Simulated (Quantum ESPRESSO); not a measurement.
# 1T-SnS2 on 1T-HfS2, AA stacking: a series in the field along the normal, part 3 of 4

Wanted: a table for 1T-SnS2 on 1T-HfS2, AA stacking against the field along the normal, and what can be fitted to it.

Quantum ESPRESSO 7.5; plane-wave DFT, PBE, GBRV ultrasoft pseudopotentials.

So far. Step 2 (Variable-cell relaxation of the reference):  The last row is no step: it is a fresh SCF in the final cell with a new plane-wave basis, +7 meV from the row before.

## Step 5: Band structure, 0 V/Å

Bands along a path place the edges.

File m0.bands.in:

```
&control
  prefix = 'm0.bands'
  outdir = './out'
  pseudo_dir = './pseudo'
  calculation = 'bands'
  tefield = .true.
  dipfield = .true.
/
&system
  ibrav = 0
  nat = 6
  ntyp = 3
  ecutwfc = 40
  ecutrho = 200
  occupations = 'smearing'
  smearing = 'fd'
  degauss = 0.002
  edir = 3
  emaxpos = 0.97
  eopreg = 0.04
  eamp = 0.0
  nbnd = 31
/
&electrons
  conv_thr = 1e-07
  mixing_beta = 0.4
  electron_maxstep = 120
  mixing_mode = 'local-TF'
/
ATOMIC_SPECIES
  S   32.0600  s_pbe_v1.4.uspp.F.UPF
  Hf  178.4900  hf_pbe_v1.uspp.F.UPF
  Sn  118.7100  sn_pbe_v1.4.uspp.F.UPF
CELL_PARAMETERS angstrom
  3.63152957800000 0.00000000000000 0.00000000000000
  -1.81576478900000 3.14499686900000 0.00000000000000
  0.00000000000000 0.00000000000000 25.22732603300000
ATOMIC_POSITIONS crystal
  S   0.666666666700 0.333333333300 0.340514530200
  Hf  0.000000000000 0.000000000000 0.397864804400
  S   0.333333333300 0.666666666700 0.455130112900
  S   0.666666666700 0.333333333300 0.570664974900
  Sn  0.000000000000 0.000000000000 0.629814409300
  S   0.333333333300 0.666666666700 0.689075402800
K_POINTS crystal_b
4
  0.0000000000 0.0000000000 0.0000000000 10
  0.5000000000 0.0000000000 0.0000000000 10
  0.3333333333 0.3333333333 0.0000000000 10
  0.0000000000 0.0000000000 0.0000000000 1
```

Run with:

```bash
> cp -r out/m0.scf.save out/m0.bands.save
> cp out/m0.scf.xml out/m0.bands.xml
> OMP_NUM_THREADS=1 mpirun -n 4 pw.x -nk 4 -in m0.bands.in > m0.bands.out
```

What it wrote:

```text
[banner, memory and clock lines left out]
Program PWSCF v.7.5 starts

          URL

     Presently no symmetry can be used with electric field

     Atomic positions and unit cell read from directory:
     ./out/m0.bands.save/

     G-vector sticks info

     bravais-lattice index     =            0
     lattice parameter (alat)  =       6.8626  a.u.
     unit-cell volume          =    1944.3642 (a.u.)^3
     number of atoms/cell      =            6
     number of atomic types    =            3
     number of electrons       =        50.00
     number of Kohn-Sham states=           31
     kinetic-energy cutoff     =      40.0000  Ry
     charge density cutoff     =     200.0000  Ry
     Exchange-correlation=  SLA  PW   PBX  PBC
                           (   1   4   3   4   0   0   0)

     celldm(1)=   6.862596  celldm(2)=   0.000000  celldm(3)=   0.000000
     celldm(4)=   0.000000  celldm(5)=   0.000000  celldm(6)=   0.000000

     crystal axes: (cart. coord. in units of alat)
               a(1) = (   1.000000   0.000000   0.000000 )
               a(2) = (  -0.500000   0.866025   0.000000 )
               a(3) = (   0.000000   0.000000   6.946749 )

     reciprocal axes: (cart. coord. in units 2 pi/alat)
               b(1) = (  1.000000  0.577350 -0.000000 )
               b(2) = (  0.000000  1.154701  0.000000 )
               b(3) = (  0.000000 -0.000000  0.143952 )

     PseudoPot. # 1 for S  read from file:
     ./pseudo/s_pbe_v1.4.uspp.F.UPF
     Pseudo is Ultrasoft + core correction, Zval =  6.0
     Generated by new atomic code, or converted to UPF format
     Using radial grid of  907 points,  6 beta functions with:
                l(1) =   0
                l(2) =   0
                l(3) =   1
                l(4) =   1
                l(5) =   2
                l(6) =   2
     Q(r) pseudized with  8 coefficients,  rinner =    1.300   1.300   1.300
                                                       1.300   1.300

     PseudoPot. # 2 for Hf read from file:
     ./pseudo/hf_pbe_v1.uspp.F.UPF
     Pseudo is Ultrasoft + core correction, Zval = 12.0
     Generated by new atomic code, or converted to UPF format
     Using radial grid of  921 points,  8 beta functions with:
                l(1) =   0
                l(2) =   0
                l(3) =   0
                l(4) =   1
                l(5) =   1
                l(6) =   2
                l(7) =   2
                l(8) =   3
     Q(r) pseudized with  6 coefficients,  rinner =    1.200   1.200   1.200
                                                       1.200   1.200   1.200
                                                       1.200

     PseudoPot. # 3 for Sn read from file:
     ./pseudo/sn_pbe_v1.4.uspp.F.UPF
     Pseudo is Ultrasoft + core correction, Zval = 14.0
     Generated by new atomic code, or converted to UPF format
     Using radial grid of  891 points,  6 beta functions with:
                l(1) =   0
                l(2) =   0
                l(3) =   1
                l(4) =   1
                l(5) =   2
                l(6) =   2
     Q(r) pseudized with  8 coefficients,  rinner =    1.350   1.350   1.350
                                                       1.350   1.350

     atomic species   valence    mass     pseudopotential
     S                 6.00    32.06000     S ( 1.00)
     Hf               12.00   178.49000     Hf( 1.00)
     Sn               14.00   118.71000     Sn( 1.00)

     No symmetry found

   Cartesian axes

     site n.     atom                  positions (alat units)
         1        S      tau(   1) = (   0.5000000   0.2886751   2.3654691  )
         2        Hf     tau(   2) = (   0.0000000   0.0000000   2.7638671  )
         3        S      tau(   3) = (  -0.0000000   0.5773503   3.1616749  )
         4        S      tau(   4) = (   0.5000000   0.2886751   3.9642666  )
         5        Sn     tau(   5) = (   0.0000000   0.0000000   4.3751629  )
         6        S      tau(   6) = (  -0.0000000   0.5773503   4.7868342  )

     number of k points=    31  Fermi-Dirac smearing, width (Ry)=  0.0020
                       cart. coord. in units 2pi/alat
        k(    1) = (   0.0000000   0.0000000   0.0000000), wk =   0.0645161
        k(    2) = (   0.0500000   0.0288675   0.0000000), wk =   0.0645161
        k(    3) = (   0.1000000   0.0577350   0.0000000), wk =   0.0645161
        k(    4) = (   0.1500000   0.0866025   0.0000000), wk =   0.0645161
        k(    5) = (   0.2000000   0.1154701   0.0000000), wk =   0.0645161
        k(    6) = (   0.2500000   0.1443376   0.0000000), wk =   0.0645161
        k(    7) = (   0.3000000   0.1732051   0.0000000), wk =   0.0645161
        k(    8) = (   0.3500000   0.2020726   0.0000000), wk =   0.0645161
        k(    9) = (   0.4000000   0.2309401   0.0000000), wk =   0.0645161
        k(   10) = (   0.4500000   0.2598076   0.0000000), wk =   0.0645161
        k(   11) = (   0.5000000   0.2886751   0.0000000), wk =   0.0645161
        k(   12) = (   0.4833333   0.3175426   0.0000000), wk =   0.0645161
        k(   13) = (   0.4666667   0.3464102   0.0000000), wk =   0.0645161
        k(   14) = (   0.4500000   0.3752777   0.0000000), wk =   0.0645161
        k(   15) = (   0.4333333   0.4041452   0.0000000), wk =   0.0645161
        k(   16) = (   0.4166667   0.4330127   0.0000000), wk =   0.0645161
        k(   17) = (   0.4000000   0.4618802   0.0000000), wk =   0.0645161
        k(   18) = (   0.3833333   0.4907477   0.0000000), wk =   0.0645161
        k(   19) = (   0.3666667   0.5196152   0.0000000), wk =   0.0645161
        k(   20) = (   0.3500000   0.5484828   0.0000000), wk =   0.0645161
        k(   21) = (   0.3333333   0.5773503   0.0000000), wk =   0.0645161
        k(   22) = (   0.3000000   0.5196152   0.0000000), wk =   0.0645161
        k(   23) = (   0.2666667   0.4618802   0.0000000), wk =   0.0645161
        k(   24) = (   0.2333333   0.4041452   0.0000000), wk =   0.0645161
        k(   25) = (   0.2000000   0.3464102   0.0000000), wk =   0.0645161
        k(   26) = (   0.1666667   0.2886751   0.0000000), wk =   0.0645161
        k(   27) = (   0.1333333   0.2309401   0.0000000), wk =   0.0645161
        k(   28) = (   0.1000000   0.1732051   0.0000000), wk =   0.0645161
        k(   29) = (   0.0666667   0.1154701   0.0000000), wk =   0.0645161
        k(   30) = (   0.0333333   0.0577350   0.0000000), wk =   0.0645161
        k(   31) = (   0.0000000   0.0000000   0.0000000), wk =   0.0645161

     Dense  grid:    93059 G-vectors     FFT dimensions: (  32,  32, 216)

     Smooth grid:    66329 G-vectors     FFT dimensions: (  27,  27, 192)

     Check: negative core charge=   -0.000011

[...]
-21.1612 -12.4690 -11.9384 -11.5535 -11.4730  -6.8934  -4.7101  -4.5746
    -3.3554  -2.7884  -2.5979  -2.5059  -2.3595  -1.3854  -1.2576  -0.9585
    -0.6869   1.1186   1.4118   3.8406   3.9941   4.4028   5.5454

          k = 0.4500 0.2598 0.0000 (  8342 PWs)   bands (ev):

   -62.0796 -30.8258 -30.7112 -30.6807 -21.3361 -21.2300 -21.2216 -21.1592
   -21.1570 -12.2243 -11.9024 -11.5314 -11.4250  -7.1236  -4.9146  -4.7723
    -3.2610  -2.7367  -2.6662  -2.5468  -2.3776  -1.4698  -1.2555  -0.9846
    -0.7160   1.0286   1.3117   3.9583   4.0443   4.3454   5.5026

          k = 0.5000 0.2887 0.0000 (  8322 PWs)   bands (ev):

   -62.0794 -30.8304 -30.7102 -30.6817 -21.3382 -21.2309 -21.2215 -21.1575
   -21.1556 -12.1174 -11.8934 -11.5511 -11.3965  -7.2052  -4.9873  -4.8420
    -3.2057  -2.7301  -2.6924  -2.5588  -2.3984  -1.4837  -1.2531  -0.9973
    -0.7260   0.9954   1.2812   4.0008   4.0532   4.3285   5.5508

          k = 0.4833 0.3175 0.0000 (  8336 PWs)   bands (ev):

   -62.0794 -30.8297 -30.7101 -30.6831 -21.3373 -21.2304 -21.2223 -21.1580
   -21.1557 -12.1104 -11.8877 -11.5485 -11.3985  -7.2065  -4.9756  -4.8303
    -3.2198  -2.7525  -2.7252  -2.5514  -2.3967  -1.4853  -1.3153  -0.9946
    -0.7560   1.0471   1.3290   3.9862   4.0421   4.3813   5.5737

          k = 0.4667 0.3464 0.0000 (  8322 PWs)   bands (ev):

   -62.0794 -30.8276 -30.7098 -30.6870 -21.3348 -21.2289 -21.2246 -21.1595
   -21.1559 -12.0896 -11.8711 -11.5411 -11.4043  -7.2109  -4.9408  -4.7952
    -3.2586  -2.8908  -2.7466  -2.5219  -2.3947  -1.5075  -1.4713  -0.9910
    -0.8337   1.1875   1.4578   3.9489   4.0042   4.5328   5.6245

          k = 0.4500 0.3753 0.0000 (  8319 PWs)   bands (ev):

   -62.0793 -30.8242 -30.7094 -30.6935 -21.3306 -21.2285 -21.2265 -21.1620
   -21.1564 -12.0556 -11.8443 -11.5300 -11.4139  -7.2194  -4.8839  -4.7367
    -3.3140  -3.0956  -2.7739  -2.4788  -2.3998  -1.7098  -1.5318  -0.9928
    -0.9280   1.3848   1.6334   3.9019   3.9375   4.7529   5.6249

          k = 0.4333 0.4041 0.0000 (  8319 PWs)   bands (ev):

   -62.0792 -30.8195 -30.7088 -30.7021 -21.3251 -21.2337 -21.2232 -21.1652
   -21.1570 -12.0095 -11.8089 -11.5171 -11.4268  -7.2333  -4.8067  -4.6552
    -3.3798  -3.3209  -2.8267  -2.4335  -2.4288  -1.9415  -1.5948  -1.0332
    -0.9801   1.6065   1.8212   3.8462   3.8549   4.9871   5.5813

          k = 0.4167 0.4330 0.0000 (  8307 PWs)   bands (ev):

   -62.0791 -30.8137 -30.7123 -30.7082 -21.3185 -21.2400 -21.2191 -21.1691
   -21.1577 -11.9529 -11.7670 -11.5050 -11.4426  -7.2539  -4.7109  -4.5517
    -3.5500  -3.4358  -2.9252  -2.5360  -2.3851  -2.1038  -1.6621  -1.1038
    -0.9899   1.8215   2.0006   3.7379   3.8101   5.1620   5.5613

          k = 0.4000 0.4619 0.0000 (  8303 PWs)   bands (ev):

   -62.0790 -30.8068 -30.7239 -30.7075 -21.3110 -21.2472 -21.2143 -21.1735
   -21.1585 -11.8877 -11.7212 -11.4974 -11.4603  -7.2814  -4.5987  -4.4290
    -3.7447  -3.4945  -3.0769  -2.7437  -2.3379  -2.1493  -1.7180  -1.1624
    -1.0013   1.9896   2.1791   3.6227   3.7635   5.2329   5.5690

          k = 0.3833 0.4907 0.0000 (  8317 PWs)   bands (ev):

   -62.0788 -30.7989 -30.7361 -30.7069 -21.3031 -21.2551 -21.2089 -21.1782
   -21.1594 -11.8165 -11.6750 -11.4987 -11.4791  -7.3140  -4.4728  -4.2932
    -3.8981  -3.5451  -3.2639  -2.9923  -2.2857  -2.1329  -1.7678  -1.2027
    -1.0187   2.0858   2.3652   3.5147   3.7099   5.2446   5.5852

          k = 0.3667 0.5196 0.0000 (  8329 PWs)   bands (ev):

   -62.0787 -30.7902 -30.7484 -30.7064 -21.2950 -21.2633 -21.2032 -21.1830
   -21.1603 -11.7424 -11.6324 -11.5104 -11.5006  -7.3472  -4.3381  -4.1654
    -3.9900  -3.5934  -3.4462  -3.2377  -2.2276  -2.0969  -1.8266  -1.2175
    -1.0436   2.1282   2.5309   3.4355   3.6450   5.2571   5.6036

          k = 0.3500 0.5485 0.0000 (  8321 PWs)   bands (ev):

   -62.0787 -30.7809 -30.7602 -30.7060 -21.2870 -21.2715 -21.1975 -21.1878
   -21.1609 -11.6694 -11.5998 -11.5351 -11.5233  -7.3737  -4.2090  -4.1249
    -3.9678  -3.6591  -3.5506  -3.4544  -2.1728  -2.0539  -1.8990  -1.2073
    -1.0736   2.1409   2.6399   3.4160   3.5678   5.2865   5.6005

          k = 0.3333 0.5774 0.0000 (  8307 PWs)   bands (ev):

   -62.0786 -30.7711 -30.7709 -30.7059 -21.2796 -21.2790 -21.1925 -21.1925
   -21.1612 -11.6164 -11.5902 -11.5692 -11.5301  -7.3846  -4.1473  -4.1246
    -3.9446  -3.6618  -3.5845  -3.5699  -2.1474  -2.0148  -1.9554  -1.1933
    -1.0926   2.1420   2.6732   3.4621   3.4925   5.3074   5.5885

          k = 0.3000 0.5196 0.0000 (  8319 PWs)   bands (ev):

   -62.0788 -30.7873 -30.7504 -30.7065 -21.2927 -21.2652 -21.2009 -21.1862
   -21.1598 -11.7835 -11.6128 -11.5342 -11.4777  -7.3267  -4.2950  -4.1401
    -3.9744  -3.6045  -3.4668  -3.2875  -2.2393  -2.1076  -1.7921  -1.2629
    -1.0119   2.1533   2.6127   3.2770   3.7169   5.2130   5.6222

          k = 0.2667 0.4619 0.0000 (  8339 PWs)   bands (ev):

   -62.0791 -30.7942 -30.7298 -30.7085 -21.3015 -21.2536 -21.2073 -21.1858
   -21.1568 -12.0648 -11.6557 -11.5910 -11.4222  -7.1356  -4.3956  -4.1983
    -3.8458  -3.5552  -3.1115  -2.9231  -2.3515  -2.2309  -1.5905  -1.3304
    -0.8944   2.1982   2.5289   3.0688   3.9130   5.1095   5.4504

          k = 0.2333 0.4041 0.0000 (  8321 PWs)   bands (ev):

   -62.0798 -30.7898 -30.7150 -30.7070 -21.3048 -21.2448 -21.2112 -21.1882
   -21.1565 -12.4083 -11.7681 -11.6493 -11.4394  -6.8231  -4.3195  -4.1016
    -3.7269  -3.4660  -2.8096  -2.5578  -2.4485  -2.2329  -1.5464  -1.1719
    -0.8150   2.2696   2.4377   2.8684   4.0356   5.0260   5.3073

          k = 0.2000 0.3464 0.0000 (  8333 PWs)   bands (ev):

   -62.0807 -30.7744 -30.7188 -30.6903 -21.3025 -21.2394 -21.2122 -21.1912
   -21.1612 -12.7715 -11.9731 -11.6762 -11.5199  -6.4404  -4.0666  -3.8500
    -3.6787  -3.3381  -2.7986  -2.3991  -2.1618  -2.0391  -1.5053  -0.9031
    -0.7942   2.3393   2.3598   2.6881   4.1026   4.9072   5.2483

          k = 0.1667 0.2887 0.0000 (  8301 PWs)   bands (ev):

   -62.0818 -30.7498 -30.7251 -30.6744 -21.2957 -21.2379 -21.2104 -21.1935
   -21.1702 -13.1189 -12.2177 -11.7372 -11.6025  -6.0652  -3.7852  -3.6058
    -3.4739  -3.1927  -2.8184  -2.2868  -1.7945  -1.7208  -1.3376  -0.8552
    -0.6295   2.2692   2.4558   2.5459   3.9908   4.8892   5.2034

          k = 0.1333 0.2309 0.0000 (  8273 PWs)   bands (ev):

   -62.0830 -30.7320 -30.7198 -30.6612 -21.2863 -21.2404 -21.2061 -21.1958
   -21.1806 -13.4256 -12.4668 -11.8761 -11.6206  -5.7826  -3.7713  -3.4992
    -2.9429  -2.8391  -2.6993  -2.1189  -1.4876  -1.3571  -1.0844  -0.9126
    -0.4511   2.2384   2.3826   2.5995   3.6962   4.9588   4.9983

          k = 0.1000 0.1732 0.0000 (  8267 PWs)   bands (ev):

   -62.0841 -30.7385 -30.6890 -30.6508 -21.2765 -21.2460 -21.2010 -21.2003
   -21.1867 -13.6759 -12.6913 -12.0275 -11.6160  -5.6309  -3.9182  -3.3218
    -2.6697  -2.3458  -2.2788  -1.6927  -1.3554  -0.9773  -0.8880  -0.8176
    -0.3872   2.2183   2.2457   2.6601   3.3558   4.6392   4.8145

          k = 0.0667 0.1155 0.0000 (  8225 PWs)   bands (ev):

   -62.0850 -30.7438 -30.6622 -30.6435 -21.2683 -21.2530 -21.2080 -21.1943
   -21.1880 -13.8600 -12.8683 -12.1535 -11.6079  -5.5777  -4.0686  -3.0976
    -2.7150  -1.7802  -1.6359  -1.4480  -1.0221  -0.7921  -0.6555  -0.5642
    -0.4257   2.0947   2.1640   2.5478   3.0536   4.1804   4.8796

          k = 0.0333 0.0577 0.0000 (  8213 PWs)   bands (ev):

   -62.0856 -30.7474 -30.6441 -30.6391 -21.2630 -21.2589 -21.2128 -21.1896
   -21.1880 -13.9723 -12.9810 -12.2356 -11.6016  -5.5696  -4.1704  -2.8842
    -2.7660  -1.6350  -1.2012  -1.0640  -0.6663  -0.6124  -0.4908  -0.4393
    -0.2938   1.9725   2.0312   2.2908   2.8282   3.7094   4.9507

          k = 0.0000 0.0000 0.0000 (  8195 PWs)   bands (ev):

   -62.0858 -30.7486 -30.6376 -30.6376 -21.2612 -21.2612 -21.2144 -21.1879
   -21.1879 -14.0100 -13.0197 -12.2640 -11.5993  -5.5707  -4.2060  -2.7861
    -2.7861  -1.6926  -0.9029  -0.9029  -0.6850  -0.5262  -0.5262  -0.1915
    -0.1915   1.9263   1.9263   2.1499   2.7430   3.4915   5.0536

     XML data file, pseudopotentials, collected wavefunctions

                                        0.00s GPU  (     702 calls)
[key lines of the parts left out:]
Dipole field         -0.0000 Ry au,
```

It took 42 s on 4 MPI ranks of Arm Neoverse V2, shared host; peak memory 0.47 GiB.

This step gave:

```
valence top, on the run's zero       : -0.1915 eV
conduction bottom, on the run's zero : 0.9954 eV
```

Band numbers count within the set of bands kept for display. The electronic bands at the labelled points (eV, zero at the highest filled level of the SCF mesh; v1 is the highest filled band, c1 the lowest empty one):

```csv
point,v4,v3,v2,v1,c1,c2,c3,c4
Γ,-0.33,-0.33,0.00,0.00,2.12,2.12,2.34,2.93
halfway,-0.98,-0.89,-0.40,-0.33,1.72,2.38,3.39,3.75
M,-1.29,-1.06,-0.81,-0.53,1.19,1.47,4.19,4.24
halfway,-1.91,-1.47,-0.91,-0.80,2.01,2.19,3.93,4.00
K,-1.82,-1.76,-1.00,-0.90,2.33,2.86,3.65,3.68
halfway,-1.53,-1.15,-0.66,-0.44,2.46,2.65,2.74,4.18
Γ,-0.33,-0.33,0.00,0.00,2.12,2.12,2.34,2.93
```

Along this path the valence top lies at Γ and the conduction bottom at M.

## Step 6: Ground state, 0.05 V/Å

File m1.scf.in:

```
&control
  prefix = 'm1.scf'
  outdir = './out'
  pseudo_dir = './pseudo'
  calculation = 'scf'
  tprnfor = .true.
  tefield = .true.
  dipfield = .true.
/
&system
  ibrav = 0
  nat = 6
  ntyp = 3
  ecutwfc = 40
  ecutrho = 200
  occupations = 'smearing'
  smearing = 'fd'
  degauss = 0.002
  edir = 3
  emaxpos = 0.97
  eopreg = 0.04
  eamp = 0.00097235
  nbnd = 31
/
&electrons
  conv_thr = 1e-09
  mixing_beta = 0.4
  electron_maxstep = 120
  mixing_mode = 'plain'
  startingpot = 'file'
/
ATOMIC_SPECIES
  S   32.0600  s_pbe_v1.4.uspp.F.UPF
  Hf  178.4900  hf_pbe_v1.uspp.F.UPF
  Sn  118.7100  sn_pbe_v1.4.uspp.F.UPF
CELL_PARAMETERS angstrom
  3.63152957800000 0.00000000000000 0.00000000000000
  -1.81576478900000 3.14499686900000 0.00000000000000
  0.00000000000000 0.00000000000000 25.22732603300000
ATOMIC_POSITIONS crystal
  S   0.666666666700 0.333333333300 0.340514530200
  Hf  0.000000000000 0.000000000000 0.397864804400
  S   0.333333333300 0.666666666700 0.455130112900
  S   0.666666666700 0.333333333300 0.570664974900
  Sn  0.000000000000 0.000000000000 0.629814409300
  S   0.333333333300 0.666666666700 0.689075402800
K_POINTS automatic
  12 12 1 0 0 0
```

Run with:

```bash
> cp -r out/m0.scf.save out/m1.scf.save
> OMP_NUM_THREADS=1 mpirun -n 4 pw.x -nk 4 -in m1.scf.in > m1.scf.out
```

What it wrote:

```text
[banner, memory and clock lines left out]
Program PWSCF v.7.5 starts
[...]
number of electrons       =        50.00
     number of Kohn-Sham states=           31
     kinetic-energy cutoff     =      40.0000  Ry
     charge density cutoff     =     200.0000  Ry
[...]
number of k points=    74  Fermi-Dirac smearing, width (Ry)=  0.0020
[...]
Dense  grid:    93059 G-vectors     FFT dimensions: (  32,  32, 216)
[...]
The initial density is read from file :
[...]
negative rho (up, down):  1.113E-01 0.000E+00
[...]
Starting wfcs are   38 randomized atomic wfcs
[...]
negative rho (up, down):  1.113E-01 0.000E+00
[...]
estimated scf accuracy    <       0.00339152 Ry
[...]
negative rho (up, down):  1.113E-01 0.000E+00
[...]
estimated scf accuracy    <       0.02107526 Ry
[...]
negative rho (up, down):  1.113E-01 0.000E+00
[...]
estimated scf accuracy    <       0.00004310 Ry
[...]
negative rho (up, down):  1.113E-01 0.000E+00
[...]
estimated scf accuracy    <       0.00000414 Ry
[...]
negative rho (up, down):  1.113E-01 0.000E+00
[...]
estimated scf accuracy    <       0.00000175 Ry
[...]
negative rho (up, down):  1.113E-01 0.000E+00
[...]
estimated scf accuracy    <       0.00000007 Ry
[...]
negative rho (up, down):  1.113E-01 0.000E+00
[...]
estimated scf accuracy    <       0.00000005 Ry
[...]
negative rho (up, down):  1.113E-01 0.000E+00
[...]
estimated scf accuracy    <       0.00000001 Ry
[...]
negative rho (up, down):  1.113E-01 0.000E+00
[...]
Computed dipole along edir(3) :
        Dipole                0.0527 Ry au,          0.1341 Debye
        Dipole field          0.0003 Ry au,
        E field amplitude [Ha a.u.]:  9.7235E-04
        Potential amp.        0.0578 Ry
        Total length         45.7658 bohr
[...]
the Fermi energy is     0.3602 ev
!    total energy              =    -415.02328534 Ry
     estimated scf accuracy    <          7.2E-10 Ry
     smearing contrib. (-TS)   =      -0.00000000 Ry
     internal energy E=F+TS    =    -415.02328534 Ry
[...]
one-electron contribution =   -2116.47132921 Ry
     hartree contribution      =    1068.15829962 Ry
     xc contribution           =    -152.64112171 Ry
     ewald contribution        =     785.93095055 Ry
     electric field correction =      -0.00008459 Ry
     convergence has been achieved in   9 iterations
     negative rho (up, down):  1.113E-01 0.000E+00
[...]
Total force =     0.006139     Total SCF correction =     0.000100
[...]
```

Elapsed: 1.8 min, on 4 MPI ranks; peak memory 0.87 GiB.

Numbers from this step:

```
free energy                          : -5646.6795 eV
Fermi energy                         : 0.3602 eV
dipole along the normal              : 0.02792 e·Å
valence top, on the run's zero       : -0.1976 eV
conduction bottom, on the run's zero : 1.008 eV
gap by band count                    : 1.205 eV
```

[end of part 3 of 4]

[Logs are printed without paths, hosts, clocks, repeated set-up lines and the standing remarks that a program may print on its own settings, such as how far it seeks lower states.]

[Hosts, paths, dates, database ids (printed as entryN), source tags and the programs' standing remarks are cut or masked in the printed files.]

[Maps of the electrostatic potential energy from the unnamed code leave out the sawtooth potential of an applied field or a dipole correction, so their vacuum need not be flat; planar profiles and work functions include it.]
